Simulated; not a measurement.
## BaCuSi in the AlB2 type: electron–phonon coupling and resistivity

Wanted: the electron–phonon coupling λ, α²F(ω) and the phonon-limited resistivity of BaCuSi in the AlB2 type, on meshes from cheap to dear.

Program: an electronic-structure code. Level of theory: DFT LDA, scalar-relativistic, plane waves, PAW; PAW set soft_1. Results are calculated unless marked as measured.

The structure was built from a prototype and need not be the compound's stable phase.

## Step 1: Starting point

It takes space group P-6m2 (No. 187, hexagonal). The conventional cell has a = 4.710 Å, b = 4.710 Å, c = 4.946 Å, α = 90.00°, β = 90.00°, γ = 120.00°. Nearest to Ba lie 6 Cu at 3.68 Å and 6 Si at 3.68 Å. Si has 3 Cu at 2.72 Å and 6 Ba at 3.68 Å nearest. Cu has 3 Si at 2.72 Å and 6 Ba at 3.68 Å nearest. Farther neighbours are not listed.

As a file:

```cif
data_structure
_symmetry_space_group_name_H-M 'P 1'
_symmetry_Int_Tables_number 1
_cell_length_a 4.7100
_cell_length_b 4.7100
_cell_length_c 4.9455
_cell_angle_alpha 90.000
_cell_angle_beta 90.000
_cell_angle_gamma 120.000
_cell_volume 95.01
loop_
_atom_site_label
_atom_site_type_symbol
_atom_site_fract_x
_atom_site_fract_y
_atom_site_fract_z
_atom_site_occupancy
Ba1 Ba 0.00000 0.00000 0.00000 1
Si2 Si 0.33333 0.66667 0.50000 1
Cu3 Cu 0.66667 0.33333 0.50000 1
```

## Step 2: Rough relaxation

The start is far from rest, so a relaxation with loose thresholds does the first part.

input.yaml

```yaml
crystal:
  lattice:
    - [4.71003, 0.0, 0.0]
    - [-2.35501, 4.079, 0.0]
    - [0.0, 0.0, 4.94553]
  atoms:
    - { symbol: Ba, position: [0.0, 0.0, 0.0] }
    - { symbol: Si, position: [0.33333333, 0.66666667, 0.5] }
    - { symbol: Cu, position: [0.66666667, 0.33333333, 0.5] }
kpoints:
  mp_grid: { grid: [6, 6, 4] }
hamiltonian:
  xc: lda
  pseudopotentials: { kind: paw, paw: { folder: soft_1 }, xc_functional: pbe }
scf:
  occupations: { method: gaussian, width: 0.1 }
output:
  forces: true
  stress: true
  eigenvalues: true
relax:
  adjacent_minimum: "off"
  f_tol: 0.05
  max_steps: 80
  cell: { stress_tol: 0.5 }
```

Started as:

```sh
$ dft run input.yaml --threads 4 --pin off --max-ram 12288MiB --backend cpu --events-out ev --progress --plain --runs-dir out
```

Numbers of over 12 decimals in the logs are rounded to 6 here.

Output:

```text
The last accepted step is kept in <dir> (removed where the run ends without a failure and the disk answers)
Engine: dft, aarch64-unknown-linux-gnu
Pseudopotentials: kind: paw
Pseudopotential: Ba, paw, valence charge 10, recommended cutoff 420 eV (normal), soft_1/Ba.paw
Pseudopotential: Si, paw, valence charge 4, recommended cutoff 420 eV (normal), soft_1/Si.paw
Pseudopotential: Cu, paw, valence charge 19, recommended cutoff 420 eV (normal), soft_1/Cu.paw
Functional definition: SPW92
  exchange = slater_x
  correlation = pw_c
Crystal: 3 atoms, lattice volume = 95.015 Å³
Basis set: ecut = 420 eV, 1871 PW (Γ)
Bands: 21, of which v1, the nominal top of the filled ones, is band 17 counted from 1 (16 counted from 0)
Symmetry: 12 space group operations
Space group: P-6m2 (ITA 187), of the structure as read, at distance tolerance 4.6e-5 Å
k-points: 21 of 144 (time reversal used)
Non-local potential: Ba, projectors of the file, l = 0: 3, l = 1: 2, l = 2: 2, l = 3: 2
Non-local potential: Si, projectors of the file, l = 0: 2, l = 1: 2, l = 2: 1
Non-local potential: Cu, projectors of the file, l = 0: 3, l = 1: 2, l = 2: 3, l = 3: 1
PAW form: soft (Blöchl's): semilocal exchange-correlation on the pseudo side does not see the compensation charge
PAW frozen core: Ba, regenerated for the run's functional, and the local potential with it (the file was generated under x = pbe(κ = 0.804, μ = 0.219515), c = pbe(β = 0.066725))
PAW frozen core: Si, regenerated for the run's functional, and the local potential with it (the file was generated under x = pbe(κ = 0.804, μ = 0.219515), c = pbe(β = 0.066725))
PAW frozen core: Cu, regenerated for the run's functional, and the local potential with it (the file was generated under x = pbe(κ = 0.804, μ = 0.219515), c = pbe(β = 0.066725))
PAW one-centre angular grid: Ba, 194 points (default); XC on 64 Gauss nodes
PAW one-centre angular grid: Si, 110 points (default); XC on 64 Gauss nodes
PAW one-centre angular grid: Cu, 590 points (default); XC on 64 Gauss nodes
Initial density: superposition of atomic densities (chi_scale 0.1, normalization cell, long waves kept (reshape's long-wave potential 0.00 eV rms))
Initial wavefunctions: pseudopotential atomic-orbital guess
Functional: x = slater, c = lda
SCF iter   1: F=—  HF=-12961.558826 eV  |F-HF|=—  |Δ(HF+E_count)|=         —  Δρ=7.98e-1  dr2=5.48e2  ethr=3.10e-3  ⟨swp⟩=9.2  Hψ=2832  notcnv=0
preconditioner: auto → Kerker (q_TF=auto, 2.287 Å⁻¹)  [metal: Δε(μ)=0.059 eV  Ē_g=7.550 eV  σ=0.100 eV  W_gap=0.31  n_scr=20 (ndim 8)  ℏωp=18.3 eV  f_vac=0.000  D(μ)=5.63/eV (n_scr^D=58)]
SCF iter   2: F=—  HF=-12945.305218 eV  |F-HF|=—  |Δ(HF+E_count)|=    1.63e1  Δρ=1.61e-1  dr2=2.31e1  ethr=3.10e-3  ⟨swp⟩=4.0  Hψ=1324  notcnv=0
SCF iter   3: F=—  HF=-12944.328632 eV  |F-HF|=—  |Δ(HF+E_count)|=   9.77e-1  Δρ=8.26e-2  dr2=6.66e0  ethr=3.10e-3  ⟨swp⟩=2.1  Hψ=846  notcnv=0  defer=3
SCF iter   4: F=—  HF=-12943.982284 eV  |F-HF|=—  |Δ(HF+E_count)|=   3.46e-1  Δρ=3.76e-2  dr2=1.50e0  ethr=3.10e-3  ⟨swp⟩=2.0  Hψ=699  notcnv=0  defer=4
SCF iter   5: F=—  HF=-12943.874096 eV  |F-HF|=—  |Δ(HF+E_count)|=   1.08e-1  Δρ=2.23e-2  dr2=5.38e-1  ethr=3.10e-3  ⟨swp⟩=1.0  Hψ=544  notcnv=0  defer=4
SCF iter   6: F=—  HF=-12943.826854 eV  |F-HF|=—  |Δ(HF+E_count)|=   4.72e-2  Δρ=1.38e-2  dr2=2.01e-1  ethr=1.63e-3  ⟨swp⟩=1.0  Hψ=500  notcnv=0  defer=4
SCF iter   7: F=—  HF=-12943.799540 eV  |F-HF|=—  |Δ(HF+E_count)|=   2.73e-2  Δρ=3.28e-3  dr2=1.32e-2  ethr=6.08e-4  ⟨swp⟩=2.3  Hψ=605  notcnv=0  defer=6
SCF iter   8: F=—  HF=-12943.797997 eV  |F-HF|=—  |Δ(HF+E_count)|=   1.54e-3  Δρ=4.39e-4  dr2=3.56e-4  ethr=3.99e-5  ⟨swp⟩=2.1  Hψ=667  notcnv=0  defer=5
SCF iter   9: F=—  HF=-12943.798279 eV  |F-HF|=—  |Δ(HF+E_count)|=   2.82e-4  Δρ=1.23e-3  dr2=1.63e-3  ethr=1.08e-6  ⟨swp⟩=2.0  Hψ=616  notcnv=0  defer=5
SCF iter  10: F=—  HF=-12943.798011 eV  |F-HF|=—  |Δ(HF+E_count)|=   2.68e-4  Δρ=2.00e-4  dr2=3.97e-5  ethr=1.08e-6  ⟨swp⟩=2.0  Hψ=609  notcnv=0  defer=5
SCF iter  11: F=—  HF=-12943.798010 eV  |F-HF|=—  |Δ(HF+E_count)|=   1.11e-6  Δρ=2.82e-5  dr2=9.83e-7  ethr=1.20e-7  ⟨swp⟩=2.4  Hψ=550  notcnv=0  defer=5
SCF iter  12: F=—  HF=-12943.798010 eV  |F-HF|=—  |Δ(HF+E_count)|=   1.70e-8  Δρ=2.37e-5  dr2=4.27e-7  ethr=2.98e-9  ⟨swp⟩=2.0  Hψ=573  notcnv=0  defer=5
SCF iter  13: F=-12943.798010 eV  HF=-12943.798010 eV  |F-HF|=6.44e-10  |Δ(HF+E_count)|=   5.37e-8  Δρ=1.61e-6  dr2=3.42e-9  ethr=3.03e-10  ⟨swp⟩=6.1  Hψ=2287  notcnv=0
SCF 1 converged in 13 iterations: F = -12943.798010 eV  dr2 = 3.42e-9
  greatest PAW one-centre occupation: 1.000 electrons in one spin orbital (limit 2), on the Cu atom at site 2 (counted from 0), in its partial waves of l = 0
relax step   1: F+E_penalty+E_count = -12943.79800969 eV  Δ(F+E_penalty+E_count) = +0.000e0 eV  max|allowed force component| = 8.172e-17 eV/Å  Δτ_max = 0.0000 Å  P = -9.507 GPa  Ω = 95.015 Å³  (13 SCF iters, dr2 threshold 1.00e-7 eV, accepted)
Crystal: 3 atoms, lattice volume = 83.179 Å³
Basis set: ecut = 420 eV, 1629 PW (Γ)
Initial density: handed on by an earlier stage of this run
Initial wavefunctions: those handed on with the density
SCF iter   1: F=—  HF=-12944.687935 eV  |F-HF|=—  |Δ(HF+E_count)|=         —  Δρ=5.49e-2  dr2=2.08e0  ethr=3.10e-3  ⟨swp⟩=7.1  Hψ=2191  notcnv=0
preconditioner: auto → Kerker (q_TF=auto, 2.339 Å⁻¹)  [metal: Δε(μ)=0.051 eV  Ē_g=7.782 eV  σ=0.100 eV  W_gap=0.28  n_scr=20 (ndim 8)  ℏωp=19.5 eV  f_vac=0.000  D(μ)=5.00/eV (n_scr^D=58)]
SCF iter   2: F=—  HF=-12944.506778 eV  |F-HF|=—  |Δ(HF+E_count)|=   1.81e-1  Δρ=1.43e-2  dr2=2.41e-1  ethr=3.10e-3  ⟨swp⟩=2.1  Hψ=782  notcnv=0  defer=6
SCF iter   3: F=—  HF=-12944.469755 eV  |F-HF|=—  |Δ(HF+E_count)|=   3.70e-2  Δρ=7.70e-3  dr2=7.46e-2  ethr=7.31e-4  ⟨swp⟩=1.5  Hψ=450  notcnv=0  defer=9
SCF iter   4: F=—  HF=-12944.460883 eV  |F-HF|=—  |Δ(HF+E_count)|=   8.87e-3  Δρ=1.83e-3  dr2=7.40e-3  ethr=2.26e-4  ⟨swp⟩=1.8  Hψ=500  notcnv=0  defer=9
SCF iter   5: F=—  HF=-12944.460162 eV  |F-HF|=—  |Δ(HF+E_count)|=   7.21e-4  Δρ=7.59e-4  dr2=4.43e-4  ethr=2.24e-5  ⟨swp⟩=2.0  Hψ=745  notcnv=0  defer=8
SCF iter   6: F=—  HF=-12944.460169 eV  |F-HF|=—  |Δ(HF+E_count)|=   7.13e-6  Δρ=1.60e-4  dr2=2.95e-5  ethr=1.34e-6  ⟨swp⟩=2.0  Hψ=555  notcnv=0  defer=8
SCF iter   7: F=—  HF=-12944.460168 eV  |F-HF|=—  |Δ(HF+E_count)|=   1.14e-6  Δρ=3.11e-5  dr2=1.29e-6  ethr=8.93e-8  ⟨swp⟩=2.0  Hψ=701  notcnv=0  defer=8
SCF iter   8: F=-12944.460167 eV  HF=-12944.460167 eV  |F-HF|=9.65e-8  |Δ(HF+E_count)|=   4.79e-7  Δρ=1.01e-5  dr2=1.50e-7  ethr=9.09e-10  ⟨swp⟩=7.7  Hψ=2245  notcnv=0
SCF 2 converged in 8 iterations: F = -12944.460167 eV  dr2 = 1.50e-7
relax step   2: F+E_penalty+E_count = -12944.46016718 eV  Δ(F+E_penalty+E_count) = -6.622e-1 eV  max|allowed force component| = 9.560e-17 eV/Å  Δτ_max = 0.0000 Å  P = -7.364 GPa  Ω = 83.179 Å³  energy of the carried Pulay correction = +1.417e-3 eV  (8 SCF iters, dr2 threshold 3.00e-7 eV, accepted)
Crystal: 3 atoms, lattice volume = 73.520 Å³
Basis set: ecut = 420 eV, 1461 PW (Γ)
SCF iter   1: F=—  HF=-12945.055198 eV  |F-HF|=—  |Δ(HF+E_count)|=         —  Δρ=5.50e-2  dr2=1.80e0  ethr=3.10e-3  ⟨swp⟩=7.3  Hψ=2238  notcnv=0
preconditioner: auto → Kerker (q_TF=auto, 2.387 Å⁻¹)  [metal: Δε(μ)=0.028 eV  Ē_g=8.150 eV  σ=0.100 eV  W_gap=0.16  n_scr=20 (ndim 8)  ℏωp=20.8 eV  f_vac=0.000  D(μ)=4.41/eV (n_scr^D=52)]
SCF iter   2: F=—  HF=-12944.880444 eV  |F-HF|=—  |Δ(HF+E_count)|=   1.75e-1  Δρ=1.21e-2  dr2=1.65e-1  ethr=3.10e-3  ⟨swp⟩=2.0  Hψ=795  notcnv=0  defer=8
SCF iter   3: F=—  HF=-12944.849338 eV  |F-HF|=—  |Δ(HF+E_count)|=   3.11e-2  Δρ=7.34e-3  dr2=5.80e-2  ethr=4.99e-4  ⟨swp⟩=1.7  Hψ=458  notcnv=0  defer=8
SCF iter   4: F=—  HF=-12944.842926 eV  |F-HF|=—  |Δ(HF+E_count)|=   6.41e-3  Δρ=1.78e-3  dr2=4.71e-3  ethr=1.76e-4  ⟨swp⟩=2.0  Hψ=531  notcnv=0  defer=8
SCF iter   5: F=—  HF=-12944.843247 eV  |F-HF|=—  |Δ(HF+E_count)|=   3.21e-4  Δρ=6.78e-4  dr2=2.49e-4  ethr=1.43e-5  ⟨swp⟩=2.0  Hψ=744  notcnv=0  defer=8
SCF iter   6: F=—  HF=-12944.843239 eV  |F-HF|=—  |Δ(HF+E_count)|=   8.16e-6  Δρ=1.47e-4  dr2=1.89e-5  ethr=7.53e-7  ⟨swp⟩=2.0  Hψ=565  notcnv=0  defer=8
SCF iter   7: F=—  HF=-12944.843237 eV  |F-HF|=—  |Δ(HF+E_count)|=   2.11e-6  Δρ=3.25e-5  dr2=1.32e-6  ethr=5.74e-8  ⟨swp⟩=2.0  Hψ=772  notcnv=0  defer=8
SCF iter   8: F=—  HF=-12944.843237 eV  |F-HF|=—  |Δ(HF+E_count)|=   3.96e-7  Δρ=1.00e-5  dr2=1.06e-7  ethr=9.09e-10  ⟨swp⟩=7.2  Hψ=2241  notcnv=0
SCF iter   9: F=-12944.843237 eV  HF=-12944.843237 eV  |F-HF|=1.40e-9  |Δ(HF+E_count)|=   4.16e-8  Δρ=2.01e-6  dr2=5.14e-9  ethr=3.22e-10  ⟨swp⟩=3.9  Hψ=1392  notcnv=0
SCF 3 converged in 9 iterations: F = -12944.843237 eV  dr2 = 5.14e-9
relax step   3: F+E_penalty+E_count = -12944.84323657 eV  Δ(F+E_penalty+E_count) = -3.831e-1 eV  max|allowed force component| = 4.626e-17 eV/Å  Δτ_max = 0.0000 Å  P = -3.147 GPa  Ω = 73.520 Å³  energy of the carried Pulay correction = +2.725e-3 eV  (9 SCF iters, dr2 threshold 3.00e-7 eV, accepted)
[...]
relax step   4: F+E_penalty+E_count = -12944.91205094 eV  Δ(F+E_penalty+E_count) = -6.881e-2 eV  max|allowed force component| = 1.542e-16 eV/Å  Δτ_max = 0.0000 Å  P = +2.452 GPa  Ω = 67.479 Å³  energy of the carried Pulay correction = +3.636e-3 eV  (8 SCF iters, dr2 threshold 3.00e-7 eV, accepted)
[...]
relax step   5: F+E_penalty+E_count = -12944.93017552 eV  Δ(F+E_penalty+E_count) = -1.812e-2 eV  max|allowed force component| = 3.793e-16 eV/Å  Δτ_max = 0.0000 Å  P = -0.103 GPa  Ω = 70.006 Å³  energy of the carried Pulay correction = +3.252e-3 eV  (8 SCF iters, dr2 threshold 3.00e-7 eV, accepted)
Initial wavefunctions: pseudopotential atomic-orbital guess (no wavefunctions were taken with the density)
iter 1 solved again at ethr=1.49e-6 eV; its pass at ethr=3.10e-3 eV (dr2=4.93e-4 eV) is discarded
SCF iter   1: F=—  HF=-12944.927782 eV  |F-HF|=—  |Δ(HF+E_count)|=         —  Δρ=2.00e-4  dr2=3.23e-6  ethr=1.49e-6  ⟨swp⟩=2.7  Hψ=3408  notcnv=0
preconditioner: auto → Kerker (q_TF=auto, 2.407 Å⁻¹)  [metal: Δε(μ)=0.032 eV  Ē_g=8.633 eV  σ=0.100 eV  W_gap=0.18  n_scr=20 (ndim 8)  ℏωp=21.3 eV  f_vac=0.000  D(μ)=3.43/eV (n_scr^D=22)]
SCF iter   2: F=—  HF=-12944.927788 eV  |F-HF|=—  |Δ(HF+E_count)|=   5.47e-6  Δρ=9.57e-5  dr2=1.81e-6  ethr=9.80e-9  ⟨swp⟩=2.0  Hψ=725  notcnv=0
SCF iter   3: F=—  HF=-12944.927789 eV  |F-HF|=—  |Δ(HF+E_count)|=   6.88e-7  Δρ=3.43e-5  dr2=1.88e-7  ethr=5.49e-9  ⟨swp⟩=2.0  Hψ=532  notcnv=0
SCF iter   4: F=—  HF=-12944.927789 eV  |F-HF|=—  |Δ(HF+E_count)|=   1.42e-8  Δρ=5.67e-6  dr2=1.07e-8  ethr=5.71e-10  ⟨swp⟩=2.0  Hψ=759  notcnv=0
SCF iter   5: F=—  HF=-12944.927789 eV  |F-HF|=—  |Δ(HF+E_count)|=   1.30e-8  Δρ=1.38e-6  dr2=1.04e-9  ethr=3.25e-11  ⟨swp⟩=2.0  Hψ=758  notcnv=0
SCF iter   6: F=-12944.927789 eV  HF=-12944.927789 eV  |F-HF|=4.37e-11  |Δ(HF+E_count)|=   2.46e-9  Δρ=2.60e-7  dr2=8.51e-11  ethr=3.16e-12  ⟨swp⟩=4.3  Hψ=1467  notcnv=0
SCF 6 converged in 6 iterations: F = -12944.927789 eV  dr2 = 8.51e-11
relax step   6: F+E_penalty+E_count = -12944.92778858 eV  Δ(F+E_penalty+E_count) = +2.387e-3 eV  max|allowed force component| = 3.577e-16 eV/Å  Δτ_max = 0.0000 Å  P = -0.111 GPa  Ω = 70.006 Å³  stress off target by 3.24e-1 GPa  SCF on the basis re-selected at this cell (its energy is not comparable with the rows above)  (6 SCF iters)
basis re-selected at this cell: Δ(F+E_penalty+E_count) = +2.387e-3 eV, ΔP = -0.009 GPa vs the last step (what re-selecting the basis moved, of the pressure what is left beyond the Pulay correction that the steps carried, after the strain that the cell walked since its last selection, with what the two solves' SCF thresholds leave and, on support functions, any second-order correction that the steps lacked; it is no measure of the basis error at this ecutwfc). The dense FFT grid was sized anew with the basis: this SCF ran on 30×30×36 points, the steps before it on 32×32×36, so part of this shift can come from that change (see relax.cell in the input reference). [rest of the remark cut]
SCF converged after 6 iterations
Free energy (F): -12944.927789 eV
Harris-Foulkes:  -12944.927789 eV  (|F-HF|=4.37e-11)
Internal energy: -12944.910622 eV  (E = F + TS)
E sigma→0 (E₀):  -12944.919205 eV
Entropy (-TS):   -0.017167 eV (-5.722 meV/atom)
Fermi energy:    9.504045 eV
--- Per-component energies (eV) ---
  E_band       = -510.909566
  E_kinetic    = 465.763807
  E_local      = -6733.357607  (includes V_loc(G=0)·N_el)
  E_nonlocal   = 1012.086339
  E_hartree    = 2900.747832
  E_xc         = -322.149838
  E_vxc        = -266.827175  (∫ρ·V_xc dr)
  E_paw        = -7258.293614  (= ΣΔE_a)
  E_vpaw       = -790.071644  (= ΣTr[D̂ρ^β])
  E_aug_tail   = 0.000982  (compensation charges beyond the density's cutoff)
  E_ewald      = -3010.525034
  E_core_change = 0.816512  (= ΣΔE_core)
  E_smearing   = -0.017167  (= −TS)
  E_closure    = -0.000000  (closes the sum)
  Σ components = -12944.927789   (vs F -12944.927789, Δ=0.00e0)
--- Forces (eV/Å), atoms counted from 1 ---
  atom   1  Ba    -0.00000000     0.00000000     0.00000000
  atom   2  Si     0.00000000    -0.00000000     0.00000000
  atom   3  Cu     0.00000000     0.00000000     0.00000000
  max |Σ_I F_I| component: 3.70e-17 eV/Å
--- Stress (GPa, compression-positive) ---
       -0.323847      -0.000000       0.000000
       -0.000000      -0.323847       0.000000
        0.000000       0.000000       0.314426
  P = ⅓ Tr σ = -0.1111 GPa (-1.111 kbar)
--- Band table (eV; the first three rows and the last of 21) ---
  k-point 0: bands = [... 13 lower, 6.6003, 9.4872, 10.1049, 10.5351, 10.5351, 12.5345, 14.3649, 14.3649]
  k-point 1: bands = [... 13 lower, 6.5948, 7.9496, 10.8532, 10.8532, 11.3865, 12.9273, 13.0139, 13.0139]
  k-point 2: bands = [... 13 lower, 6.7125, 6.7544, 11.4184, 11.4184, 12.4491, 12.5072, 12.5072, 12.7090]
  k-point 20: bands = [... 13 lower, 6.6603, 6.8968, 8.3208, 9.5195, 10.7946, 14.4816, 14.9948, 15.0643]
--- Relaxed structure (5 steps of the walk, 5 accepted, 1 SCFs on fresh bases) ---
  F+E_penalty+E_count = -12944.92778858 eV   max|allowed force component| = 3.577e-16 eV/Å   (the final SCF, on the basis selected at the relaxed cell)
  cell:  # Å, volume = 70.0056 Å³
    - [4.095305, -2.509991386057393e-6, 0.0]
    - [-2.047650, 3.546639, 0.0]
    - [0.0, 0.0, 4.819808]
  atoms:
    - { symbol: Ba, position: [0, 0, 0.0] }
    - { symbol: Si, position: [0.333333, 0.666667, 0.5] }
    - { symbol: Cu, position: [0.666667, 0.333333, 0.5] }
```

Wall time 8.5 s (4 threads of Arm Neoverse V2, shared host); peak memory 0.44 GiB; 31 s of CPU time.

Relaxation path:

```csv
step,energy less that of the first step (eV),largest force component (eV/Å),pressure (GPa),volume (Å³)
1,0.0000,0.0000,-9.51,95.01
2,-0.6622,0.0000,-7.36,83.18
3,-1.0452,0.0000,-3.15,73.52
4,-1.1140,0.0000,2.45,67.48
5,-1.1322,0.0000,-0.10,70.01
6*,-1.1298,0.0000,-0.11,70.01
```

Relaxation steps marked * repeat the geometry before them on a plane-wave basis chosen anew for their cell, so energy and pressure can jump there.

Forces are held to the 12 operations that the run works with; a distortion that breaks them can't arise in this run.

```csv
cell as run,before,after,change
a (Å),4.710,4.095,-13.1 %
b (Å),4.710,4.095,-13.1 %
c (Å),4.946,4.820,-2.5 %
volume (Å³/atom),31.67,23.34,-26.3 %
```

The relaxed structure:

```xyz
3
Lattice="4.0953 0.0000 0.0000 -2.0477 3.5466 0.0000 0.0000 0.0000 4.8198" Properties=species:S:1:pos:R:3 pbc="T T T"
Ba    0.0000    0.0000    0.0000
Si    0.0000    2.3644    2.4099
Cu    2.0477    1.1822    2.4099
```

This step gave:

- pressure: -0.1111 GPa
- volume per atom: 23.34 Å³/atom
- metallic on mesh: yes
- gap on the k-mesh: 0 eV

The largest force is now zero by symmetry and the largest stress component 0.32 GPa.

## Step 3: Relaxation

Lattice constant and positions set the bands and the force constants, so the cell is relaxed first.

input.yaml, the sections that differ from step 2:

```yaml
crystal:
  lattice:
    - [4.0953047733, -2.51e-06, 0.0]
    - [-2.0476502129, 3.5466392249, 0.0]
    - [0.0, 0.0, 4.8198084053]
  atoms:
    - { symbol: Ba, position: [0.0, 0.0, 0.0] }
    - { symbol: Si, position: [0.3333333333, 0.6666666667, 0.5] }
    - { symbol: Cu, position: [0.6666666667, 0.3333333333, 0.5] }
kpoints:
  mp_grid: { grid: [9, 9, 6] }
relax:
  adjacent_minimum: "off"
  f_tol: 0.005
  max_steps: 80
  cell: { stress_tol: 0.05 }
# hamiltonian, scf, output: as in step 2
```

Output:

```text
[the first part of the log is left out]
  E_paw        = -7258.049030  (= ΣΔE_a)
  E_vpaw       = -789.602279  (= ΣTr[D̂ρ^β])
  E_aug_tail   = 0.000836  (compensation charges beyond the density's cutoff)
  E_ewald      = -3005.724223
  E_core_change = 0.816512  (= ΣΔE_core)
  E_smearing   = -0.011277  (= −TS)
  E_closure    = 0.000000  (closes the sum)
  Σ components = -12944.970827   (vs F -12944.970827, Δ=0.00e0)
[...]
--- Stress (GPa, compression-positive) ---
       -0.002128      -0.000000       0.000000
       -0.000000      -0.002128       0.000000
        0.000000       0.000000       0.002111
  P = ⅓ Tr σ = -0.0007 GPa (-0.007 kbar)
--- Band table (eV; the first three rows and the last of 48) ---
[...]
--- Relaxed structure (4 steps of the walk, 4 accepted, 1 SCFs on fresh bases) ---
[...]
cell:  # Å, volume = 69.9080 Å³
    - [4.060899, -2.4889275617727794e-6, 0.0]
    - [-2.030447, 3.516843, 0.0]
    - [0.0, 0.0, 4.894993]
  atoms:
    - { symbol: Ba, position: [0, 0, 0.0] }
    - { symbol: Si, position: [0.333333, 0.666667, 0.5] }
    - { symbol: Cu, position: [0.666667, 0.333333, 0.5] }
```

Elapsed: 11 s, on 4 threads; peak memory 0.45 GiB; 41 s of CPU time.

Relaxation path:

```csv
step,energy less that of the first step (eV),largest force component (eV/Å),pressure (GPa),volume (Å³)
1,0.0000,0.0000,-0.22,70.01
2,-0.0059,0.0000,-0.47,70.42
3,-0.0071,0.0000,0.05,69.86
4,-0.0071,0.0000,0.00,69.91
5,-0.0071,0.0000,0.00,69.91
```

The log counts 1 steps on a newly chosen plane-wave basis, not all of them marked here; energy and pressure can jump at such steps.

```csv
"conventional cell, symmetrised",before,after,change
a (Å),4.095,4.061,-0.8 %
b (Å),4.095,4.061,-0.8 %
c (Å),4.820,4.895,+1.6 %
volume (Å³/atom),23.34,23.30,-0.1 %
```

Final coordinates:

```
Ba Si Cu
1.0
     4.06090    0.00000    0.00000
    -2.03045    3.51684    0.00000
     0.00000    0.00000    4.89499
Ba Si Cu
1 1 1
Direct
  0.00000 0.00000 0.00000
  0.33333 0.66667 0.50000
  0.66667 0.33333 0.50000
```

Numbers from this step:

- pressure: -7.15e-4 GPa
- volume per atom: 23.30 Å³/atom

The largest force is now zero by symmetry and the largest stress component 0.0021 GPa.

[end of part 1 of 4]

[Logs are printed without paths, hosts, clocks, repeated set-up lines and the standing remarks that a program may print on its own settings, such as how far it seeks lower states.]

[Hosts, paths, dates, database ids (printed as entryN), source tags and the programs' standing remarks are cut or masked in the printed files.]
